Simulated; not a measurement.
**Scatterers in a linear Pt chain**

Wanted: T(E), conductance and thermopower of the chain with each of a few defects.

Calculated with an electronic-structure code; DFT PBE, plane waves, PAW; relaxation of a chain's period, in the first sound run; inputs show where later runs differ.

Report form: the programs' logs are mostly left out.

### Step 1. The structure

The cell holds 1 atom: 1 Pt. Its edges and angles: a = 7.500 Å, b = 7.500 Å, c = 2.530 Å, α = 90.0°, β = 90.0°, γ = 90.0°. Vacuum lies along a and b. The structure's axis is c.

### Step 2. The relaxed wire

Band widths follow the bond lengths, so the chain is relaxed first. The atoms and the third cell vector are free; the box across stays fixed as vacuum. Moments are seeded so that a magnetic state can form if it lies lower. A Fermi-Dirac smearing is set since the result may be a metal. The pressure printed is a third of the stress's trace over the whole box, vacuum included; only the stress along the axis is relaxed.

Input file input.yaml:

```yaml
crystal:
  lattice:
    - [7.5, 0.0, 0.0]
    - [0.0, 7.5, 0.0]
    - [0.0, 0.0, 2.5296]
  atoms:
    - { symbol: Pt, position: [0.5, 0.5, 0.0], spin: 0.6 }
magnetization:
  spin_polarized: true
kpoints:
  mp_grid: { grid: [1, 1, 32] }
scf:
  occupations: { method: fermi_dirac, width: 0.05 }
hamiltonian:
  xc: pbe
relax:
  cell: { fix: [a, b, alpha, beta, gamma] }
  max_steps: 60
```

The run is started by

```sh
> dft run input.yaml --threads 4 --pin off --max-ram 8192MiB --backend cpu --events-out ev --progress --plain --runs-dir out
```

Run time: 3.1 s. Hardware: 4 threads of AMD EPYC 9R45, shared host; peak memory 0.48 GiB.

Step by step:

| step | energy less that of the first step (eV) | largest force component (eV/Å) | pressure (GPa) | volume (Å³) |
| --- | --- | --- | --- | --- |
| 1 | 0.0000 | 0.0000 | -1.94 | 142.29 |
| 2 | -0.1833 | 0.0000 | -0.87 | 135.35 |
| 3 | -0.1956 | 0.0000 | 0.61 | 130.14 |
| 4 | -0.2083 | 0.0000 | -0.08 | 132.27 |
| 5* | -0.2070 | 0.0000 | -0.08 | 132.27 |

Relaxation steps marked * repeat the geometry before them on a plane-wave basis chosen anew for their cell, so energy and pressure can jump there.

| cell as run | before | after | change |
| --- | --- | --- | --- |
| c (Å) | 2.530 | 2.352 | -7.0 % |

Final coordinates:

```xyz
1
Lattice="7.5000 0.0000 0.0000 0.0000 7.5000 0.0000 0.0000 0.0000 2.3515" Properties=species:S:1:pos:R:3
Pt    3.7500    3.7500    0.0000
```

This step gave:

- energy at zero smearing: -12520.4145 eV
- cell length along the wire: 2.352 Å

The cell's length comes to 2.352 Å with no moment.

### Step 3. The perfect wire

This step: DFT PBE, plane waves, PAW; channels and complex bands of a perfect chain.

At the relaxed period the Bloch states of the perfect chain are found at each energy: those that move forward count the open channels, and those that decay describe how a disturbance dies away inside the wire itself. An energy step of 0.035 eV is under the 0.039 eV that the program asks for its thermal average at 300 K.

Input file input.yaml:

```yaml
crystal:
  lattice:
    - [7.5, 0.0, 0.0]
    - [0.0, 7.5, 0.0]
    - [0.0, 0.0, 2.3515161848]
  atoms:
    - { symbol: Pt, position: [0.5, 0.5, 0.0] }
kpoints:
  mp_grid: { grid: [1, 1, 35] }
scf:
  occupations: { method: fermi_dirac, width: 0.05 }
hamiltonian:
  xc: pbe
output:
  transmission:
    e_range: [-2, 2]
    de: 0.035
    kmesh: [1, 1]
    reduced_basis: true
    leads: [[0, 0]]
```

Wall time 2.9 s (4 threads); peak memory 0.48 GiB.

This step gave:

| Property | Result |
| --- | --- |
| energy at zero smearing | -12520.4179 eV |
| channels at the energy nearest the Fermi level, one spin | 4 |
| conductance of the lead as this run defines it | 4.000 G₀ |
| band gap | 0 eV |

The open channels of the lead, one spin by energy, zero at the Fermi level:

| energy (eV) | open channels of the lead, one spin |
| --- | --- |
| -2.00 | 3 |
| -1.90 | 3 |
| -1.79 | 3 |
| -1.69 | 4 |
| -1.58 | 5 |
| -1.48 | 6 |
| -1.37 | 6 |
| -1.23 | 6 |
| -1.12 | 6 |
| -1.02 | 6 |
| -0.92 | 6 |
| -0.81 | 6 |
| -0.70 | 6 |
| -0.60 | 6 |
| -0.49 | 6 |
| -0.39 | 4 |
| -0.28 | 4 |
| -0.18 | 4 |
| -0.07 | 4 |
| -0.01 | 4 |
| 0.07 | 4 |
| 0.17 | 4 |
| 0.28 | 4 |
| 0.38 | 3 |
| 0.48 | 3 |
| 0.59 | 3 |
| 0.69 | 3 |
| 0.80 | 3 |
| 0.91 | 3 |
| 1.01 | 1 |
| 1.11 | 1 |
| 1.22 | 1 |
| 1.36 | 1 |
| 1.47 | 1 |
| 1.57 | 1 |
| 1.68 | 1 |
| 1.78 | 1 |
| 1.89 | 1 |
| 1.99 | 1 |

The slowest values at each energy, most degenerate partners merged, listed up to 1.5 1/Å. The Im kz of the slowest decaying states by energy, zero at the Fermi level:

| energy (eV) | decay 1 (Å⁻¹) | decay 2 (Å⁻¹) | decay 3 (Å⁻¹) | decay 4 (Å⁻¹) |
| --- | --- | --- | --- | --- |
| -2.0000 | 0.297 | 0.522 | 0.526 | 1.42 |
| -1.7550 | 0.345 | 0.350 | 1.40 | 1.41 |
| -1.5100 | 1.38 | 1.39 | - | - |
| -1.2650 | 1.35 | 1.36 | - | - |
| -0.9850 | 1.33 | 1.33 | 1.48 | - |
| -0.7400 | 1.30 | 1.31 | 1.46 | - |
| -0.4950 | 1.28 | 1.28 | 1.44 | - |
| -0.2500 | 0.321 | 0.321 | 1.26 | 1.26 |
| -0.0050 | 0.465 | 0.465 | 1.23 | 1.23 |
| 0.2400 | 0.561 | 0.561 | 1.20 | 1.21 |
| 0.4850 | 0.151 | 0.633 | 0.633 | 1.18 |
| 0.7650 | 0.268 | 0.698 | 0.698 | 1.14 |
| 1.0100 | 0.0724 | 0.335 | 0.745 | 0.745 |
| 1.2550 | 0.135 | 0.387 | 0.784 | 0.784 |
| 1.5000 | 0.170 | 0.429 | 0.818 | 0.818 |
| 1.7450 | 0.192 | 0.464 | 0.848 | 0.848 |

By hand: the program gives 5.5098 × 10^14 S/m² over the cell's cross-section of 56.25 Å² = 5.625 × 10^-19 m², so one cell conducts 3.099 × 10^-4 S. Divided by G0 = 2e²/h = 7.748 × 10^-5 S this is 4.00 G0, a resistance of 3.23 kΩ.

At the computed energy nearest the Fermi level there are 4 channels a spin, and the thermal average gives 4.00 G₀.

### Step 4. Relaxation of the scattering region, 15 atoms, defect HH set into the chain

This step: DFT PBE, plane waves, PAW; relaxation of a junction in a chain, ends held.

System of this step: linear Pt chain, HH set into the chain. The cell holds 15 atoms: 13 Pt and 2 H. Cell: a = 7.500 Å, b = 7.500 Å, c = 32.063 Å, α = 90.0°, β = 90.0°, γ = 90.0°. Regions: held atoms, 7 atoms (7 Pt); free atoms, 8 atoms (6 Pt and 2 H). Vacuum lies along a and b. The structure's axis is c.

8 atoms at the defect are free to relax, while 7 stay where the perfect chain has them, so that the ends still repeat as a lead.

Input file input.yaml:

```yaml
crystal:
  lattice:
    - [7.5, 0.0, 0.0]
    - [0.0, 7.5, 0.0]
    - [0.0, 0.0, 32.0631104026]
  atoms:
    - { symbol: Pt, position: [0.5, 0.5, 0.0] }
    - { symbol: Pt, position: [0.5, 0.5, 0.073340239] }
    - { symbol: Pt, position: [0.5, 0.5, 0.146680478] }
    - { symbol: Pt, position: [0.5, 0.5, 0.220020717] }
    - { symbol: Pt, position: [0.5, 0.5, 0.293360957] }
    - { symbol: Pt, position: [0.5, 0.5, 0.366701196] }
    - { symbol: Pt, position: [0.5, 0.5, 0.440041435] }
    - { symbol: Pt, position: [0.5, 0.5, 0.559958565] }
    - { symbol: Pt, position: [0.5, 0.5, 0.633298804] }
    - { symbol: Pt, position: [0.5, 0.5, 0.706639043] }
    - { symbol: Pt, position: [0.5, 0.5, 0.779979283] }
    - { symbol: Pt, position: [0.5, 0.5, 0.853319522] }
    - { symbol: Pt, position: [0.5, 0.5, 0.926659761] }
    - { symbol: H, position: [0.5, 0.5, 0.489521974] }
    - { symbol: H, position: [0.5, 0.5, 0.516032191] }
kpoints:
  mp_grid: { grid: [1, 1, 2] }
scf:
  occupations: { method: fermi_dirac, width: 0.05 }
hamiltonian:
  xc: pbe
relax:
  constraints: [{ sites: [0, 1, 2, 3, 10, 11, 12] }]
  f_tol: 0.03
  max_steps: 40
```

The job ended after 15 s (4 threads; peak memory 2.5 GiB; 57 s of CPU time).

Step by step:

| step | energy less that of the first step (eV) | largest force component (eV/Å) |
| --- | --- | --- |
| 1 | 0.0000 | 4.9026 |
| 2 | -0.6314 | 1.8993 |
| 3 | -0.7183 | 0.5633 |
| 4 | -0.7282 | 0.1192 |
| 5 | -0.7287 | 0.0014 |

Forces are held to the 8 operations that the run works with; a distortion that breaks them can't arise in this run.

The atoms that moved most (Å):

| atom | dx | dy | dz | length |
| --- | --- | --- | --- | --- |
| Pt7 | 0.000 | 0.000 | -0.174 | 0.174 |
| Pt8 | 0.000 | 0.000 | 0.173 | 0.173 |
| Pt6 | 0.000 | 0.000 | -0.141 | 0.141 |
| Pt9 | 0.000 | 0.000 | 0.141 | 0.141 |
| H14 | 0.000 | 0.000 | -0.093 | 0.093 |
| H15 | 0.000 | 0.000 | -0.085 | 0.085 |
| Pt10 | 0.000 | 0.000 | 0.067 | 0.067 |
| Pt5 | 0.000 | 0.000 | -0.067 | 0.067 |

Final coordinates:

```cif
data_structure
_symmetry_space_group_name_H-M 'P 1'
_symmetry_Int_Tables_number 1
_cell_length_a 7.5000
_cell_length_b 7.5000
_cell_length_c 32.0631
_cell_angle_alpha 90.000
_cell_angle_beta 90.000
_cell_angle_gamma 90.000
_cell_volume 1803.55
loop_
_atom_site_label
_atom_site_type_symbol
_atom_site_fract_x
_atom_site_fract_y
_atom_site_fract_z
_atom_site_occupancy
Pt1 Pt 0.50000 0.50000 0.00000 1
Pt2 Pt 0.50000 0.50000 0.07334 1
Pt3 Pt 0.50000 0.50000 0.14668 1
Pt4 Pt 0.50000 0.50000 0.22002 1
Pt5 Pt 0.50000 0.50000 0.29126 1
Pt6 Pt 0.50000 0.50000 0.36231 1
Pt7 Pt 0.50000 0.50000 0.43463 1
Pt8 Pt 0.50000 0.50000 0.56536 1
Pt9 Pt 0.50000 0.50000 0.63769 1
Pt10 Pt 0.50000 0.50000 0.70874 1
Pt11 Pt 0.50000 0.50000 0.77998 1
Pt12 Pt 0.50000 0.50000 0.85332 1
Pt13 Pt 0.50000 0.50000 0.92666 1
H14 H 0.50000 0.50000 0.48661 1
H15 H 0.50000 0.50000 0.51338 1
```

This step gave:

```
energy at zero smearing : -162795.3679 eV
```

The largest force component on a free atom ends at 0.001 eV/Å, under the limit of 0.03. The first H ends nearest to Pt at 1.67 Å.

### Step 5. The open system, 15 atoms, defect HH set into the chain

This step: DFT PBE, plane waves, PAW; transmission of a junction in a chain.

The cell is now read as a scatterer between two semi-infinite leads, named by two sites one period apart. The scattering states in its self-consistent potential are matched to the leads' states at each energy. One point across is taken, as for a wire in vacuum.

Input file input.yaml:

```yaml
crystal:
  lattice:
    - [7.5, 0.0, 0.0]
    - [0.0, 7.5, 0.0]
    - [0.0, 0.0, 32.0631104026]
  atoms:
    - { symbol: Pt, position: [0.5, 0.5, 0.0] }
    - { symbol: Pt, position: [0.5, 0.5, 0.073340239] }
    - { symbol: Pt, position: [0.5, 0.5, 0.146680478] }
    - { symbol: Pt, position: [0.5, 0.5, 0.220020717] }
    - { symbol: Pt, position: [0.5, 0.5, 0.291264532] }
    - { symbol: Pt, position: [0.5, 0.5, 0.3623137108] }
    - { symbol: Pt, position: [0.5, 0.5, 0.4346300742] }
    - { symbol: Pt, position: [0.5, 0.5, 0.5653649556] }
    - { symbol: Pt, position: [0.5, 0.5, 0.6376853593] }
    - { symbol: Pt, position: [0.5, 0.5, 0.7087360529] }
    - { symbol: Pt, position: [0.5, 0.5, 0.779979283] }
    - { symbol: Pt, position: [0.5, 0.5, 0.853319522] }
    - { symbol: Pt, position: [0.5, 0.5, 0.926659761] }
    - { symbol: H, position: [0.5, 0.5, 0.4866089881] }
    - { symbol: H, position: [0.5, 0.5, 0.5133846045] }
kpoints:
  mp_grid: { grid: [1, 1, 4] }
scf:
  occupations: { method: fermi_dirac, width: 0.05 }
hamiltonian:
  xc: pbe
output:
  transmission:
    e_range: [-2, 2]
    de: 0.035
    kmesh: [1, 1]
    reduced_basis: true
    leads: [[12, 0]]
  dos: { projected: true, e_range: [-4, 3] }
  write_potential: true
  write_density: true
  volumetric_format: npy
  elf: true
```

The job ended after 20 s (4 threads; peak memory 3.4 GiB; 73 s of CPU time).

This step gave:

| Item | Value |
| --- | --- |
| energy at zero smearing | -162795.3532 eV |
| transmission at the energy nearest the Fermi level, one spin | 1.012 |
| step of the lead's Hamiltonian | 29.5 meV |
| conductance of the junction | 1.011 G₀ |

Transmission, one spin against energy, zero at the Fermi level:

energy (eV), transmission, one spin and a bar:
```
    -2.00       0.91 ####################
    -1.90       0.03 
    -1.79       0.91 ####################
    -1.69       0.93 #####################
    -1.58       0.95 #####################
    -1.48       0.97 #####################
    -1.37       0.99 ######################
    -1.23       1.01 ######################
    -1.12       1.01 ######################
    -1.02       1.01 ######################
    -0.92       1.00 ######################
    -0.81       1.00 ######################
    -0.70       0.99 ######################
    -0.60       1.00 ######################
    -0.49       1.34 ##############################
    -0.39       1.01 ######################
    -0.28       1.02 #######################
    -0.18       1.02 #######################
    -0.07       1.01 #######################
    -0.01       1.01 ######################
     0.07       1.01 ######################
     0.17       0.97 #####################
     0.28       0.82 ##################
     0.38       0.73 ################
     0.48       0.81 ##################
     0.59       0.85 ###################
     0.69       0.89 ####################
     0.80       0.90 ####################
     0.91       0.87 ###################
     1.01       0.89 ####################
     1.11       0.90 ####################
     1.22       0.92 ####################
     1.36       0.93 #####################
     1.47       0.94 #####################
     1.57       0.94 #####################
     1.68       0.95 #####################
     1.78       0.96 #####################
     1.89       0.96 #####################
     1.99       0.97 #####################
```

Open channels of the lead, one spin against energy, zero at the Fermi level:

| energy (eV) | open channels of the lead, one spin |
| --- | --- |
| -2.000 | 3 |
| -1.790 | 3 |
| -1.615 | 4 |
| -1.405 | 6 |
| -1.195 | 6 |
| -0.985 | 6 |
| -0.810 | 6 |
| -0.600 | 6 |
| -0.390 | 4 |
| -0.215 | 4 |
| -0.005 | 4 |
| 0.205 | 4 |
| 0.415 | 3 |
| 0.590 | 3 |
| 0.800 | 3 |
| 1.010 | 1 |
| 1.185 | 1 |
| 1.395 | 1 |
| 1.605 | 1 |
| 1.815 | 1 |

Projected DOS an atom over height of the atomic layer and energy from the Fermi level. Layers: Pt Pt Pt Pt Pt Pt H H Pt Pt Pt Pt Pt Pt Pt (hydrogen named only where alone); broadened by a Gaussian of 0.15 eV, since few k-points sample the long cell.

Ten even steps from '0' (0.0 states/eV) to '9' (7.7 states/eV), each cell a mean:
```
000000000000000
000000000000000
111000000001111
111111001111111
111211001121111
211222002221122
111123003211112
342139009312433
574239009324755
445424004245444
445344004435446
655262002625565
645652002565464
224841001484221
021311001131201
010101001010101
100001001000010
101011001101010
001011001101001
111010000101111
221010000101220
310010000100134
```
Columns: height of the atomic layer (Å) from 2.35 to 32.1 (not evenly spaced); rows upwards: energy from the Fermi level (eV) from -3.98 to 1.47.

ELF in the ca plane at fractional y = 0.500, with atoms of Pt and H within 0.2 Å of it. It is the smooth field of the valence electrons, not physical close to the nuclei.

Ten even steps from '0' (0.00) to '9' (0.98), each cell a mean:
```
00000000000000000000000000000000000000000000
00000000000000000000000000000000000000000000
00000000000000000000000000000000000000000000
01000001100000000001100000000001100000000000
11111112111111111111111000000111111111111111
22221222221122221222221100000122222122221122
33322233322223322233332111111233332223332223
45433335433334432334542245542245433234533334
56643356643346653346653489984356643346653346
67653467753367763356664599996466753367764357
66643366653356653346664499995466653356653346
56533345533345543335553367763345543335543335
34333234332334432333432122221234333223432333
23322223322223322223322100001123322223322223
22211122211112211112221000000112211112211112
11100011110001110011110000000011110011110001
00000000000000000000000000000000000000000000
00000000000000000000000000000000000000000000
00000000000000000000000000000000000000000000
00000000000000000000000000000000000000000000
```
Columns run along c (16.0 Å, from fractional 0.21 to 0.71 of the cell), rows up along a (7.5 Å). Atoms in or near the plane, at fractional coordinates: Pt at (0.22, 0.50), Pt at (0.29, 0.50), Pt at (0.36, 0.50), Pt at (0.43, 0.50), Pt at (0.57, 0.50), Pt at (0.64, 0.50), Pt at (0.71, 0.50), H at (0.49, 0.50), H at (0.51, 0.50).

Electrostatic potential energy in the ca plane at fractional y = 0.500, with atoms of Pt and H within 0.2 Å of it. With pseudopotentials it is smooth inside the atoms' cores, unlike the true potential.

Values in eV, 11 rows by 16 columns, each cell a mean:
```
  3   3   3   3   3   3   3   3   3   3   3   3   3   3   3   3
  3   3   3   3   3   3   3   3   3   3   3   3   3   3   3   3
  3   3   3   3   3   3   3   3   3   3   3   3   3   3   3   3
 -3   0  -3  -1  -1  -2   0  -3   1   2   1  -3   0  -2  -1  -1
-51 -18 -44 -29 -32 -41 -18 -50 -11  -7 -12 -51 -16 -43 -30 -31
-75 -33 -67 -48 -52 -63 -33 -74 -28 -33 -28 -74 -31 -65 -49 -51
-33 -10 -28 -18 -20 -26 -10 -32  -5  -1  -6 -33  -9 -27 -18 -19
  0   1   0   1   1   1   2   0   2   2   1   0   2   0   1   1
  3   3   3   3   3   3   3   3   3   3   3   3   3   3   3   3
  3   3   3   3   3   3   3   3   3   3   3   3   3   3   3   3
  3   3   3   3   3   3   3   3   3   3   3   3   3   3   3   3
```
Columns run along c (16.0 Å, from fractional 0.21 to 0.71 of the cell; values clipped at the 3rd and 97th percentile), rows up along a (7.5 Å). Atoms in or near the plane, at fractional coordinates: Pt at (0.22, 0.50), Pt at (0.29, 0.50), Pt at (0.36, 0.50), Pt at (0.43, 0.50), Pt at (0.57, 0.50), Pt at (0.64, 0.50), Pt at (0.71, 0.50), H at (0.49, 0.50), H at (0.51, 0.50).

Valence density in the ca plane at fractional y = 0.500, with atoms of Pt and H within 0.2 Å of it. It is the smooth field of the valence electrons, not physical close to the nuclei.

Values in units of 1e0 e/Å³, 11 rows by 16 columns, each cell a mean:
```
0.0 0.0 0.0 0.0 0.0 0.0 0.0 0.0 0.0 0.0 0.0 0.0 0.0 0.0 0.0 0.0
0.0 0.0 0.0 0.0 0.0 0.0 0.0 0.0 0.0 0.0 0.0 0.0 0.0 0.0 0.0 0.0
0.0 0.0 0.0 0.0 0.0 0.0 0.0 0.0 0.0 0.0 0.0 0.0 0.0 0.0 0.0 0.0
0.3 0.2 0.3 0.2 0.2 0.3 0.2 0.3 0.1 0.0 0.1 0.3 0.2 0.3 0.2 0.2
4.6 1.2 3.8 2.2 2.5 3.5 1.2 4.6 0.7 0.4 0.7 4.6 1.1 3.7 2.3 2.4
9.1 2.3 7.4 4.4 4.9 6.9 2.4 8.9 1.4 1.2 1.6 9.0 2.2 7.3 4.5 4.7
2.6 0.7 2.1 1.2 1.4 2.0 0.7 2.5 0.4 0.2 0.4 2.6 0.7 2.1 1.3 1.3
0.1 0.1 0.1 0.1 0.1 0.1 0.1 0.1 0.0 0.0 0.0 0.1 0.1 0.1 0.1 0.1
0.0 0.0 0.0 0.0 0.0 0.0 0.0 0.0 0.0 0.0 0.0 0.0 0.0 0.0 0.0 0.0
0.0 0.0 0.0 0.0 0.0 0.0 0.0 0.0 0.0 0.0 0.0 0.0 0.0 0.0 0.0 0.0
0.0 0.0 0.0 0.0 0.0 0.0 0.0 0.0 0.0 0.0 0.0 0.0 0.0 0.0 0.0 0.0
```
Columns run along c (16.0 Å, from fractional 0.21 to 0.71 of the cell), rows up along a (7.5 Å). Atoms in or near the plane, at fractional coordinates: Pt at (0.22, 0.50), Pt at (0.29, 0.50), Pt at (0.36, 0.50), Pt at (0.43, 0.50), Pt at (0.57, 0.50), Pt at (0.64, 0.50), Pt at (0.71, 0.50), H at (0.49, 0.50), H at (0.51, 0.50).

By hand: the program gives 1.3922 × 10^14 S/m² over the cell's cross-section of 56.25 Å² = 5.625 × 10^-19 m², so one cell conducts 7.831 × 10^-5 S. Divided by G0 = 2e²/h = 7.748 × 10^-5 S this is 1.01 G0, a resistance of 12.8 kΩ.

The conductance is 1.01 G₀, with 4 channels a spin open in the lead. The lead's Hamiltonian steps by 29.5 meV, which the program calls too much for a lead.

(Continued in part 2 of 3.)

[Logs are printed without paths, hosts, clocks, repeated set-up lines and the standing remarks that a program may print on its own settings, such as how far it seeks lower states.]

[Hosts, paths, dates, database ids (printed as entryN), source tags and the programs' standing remarks are cut or masked in the printed files.]
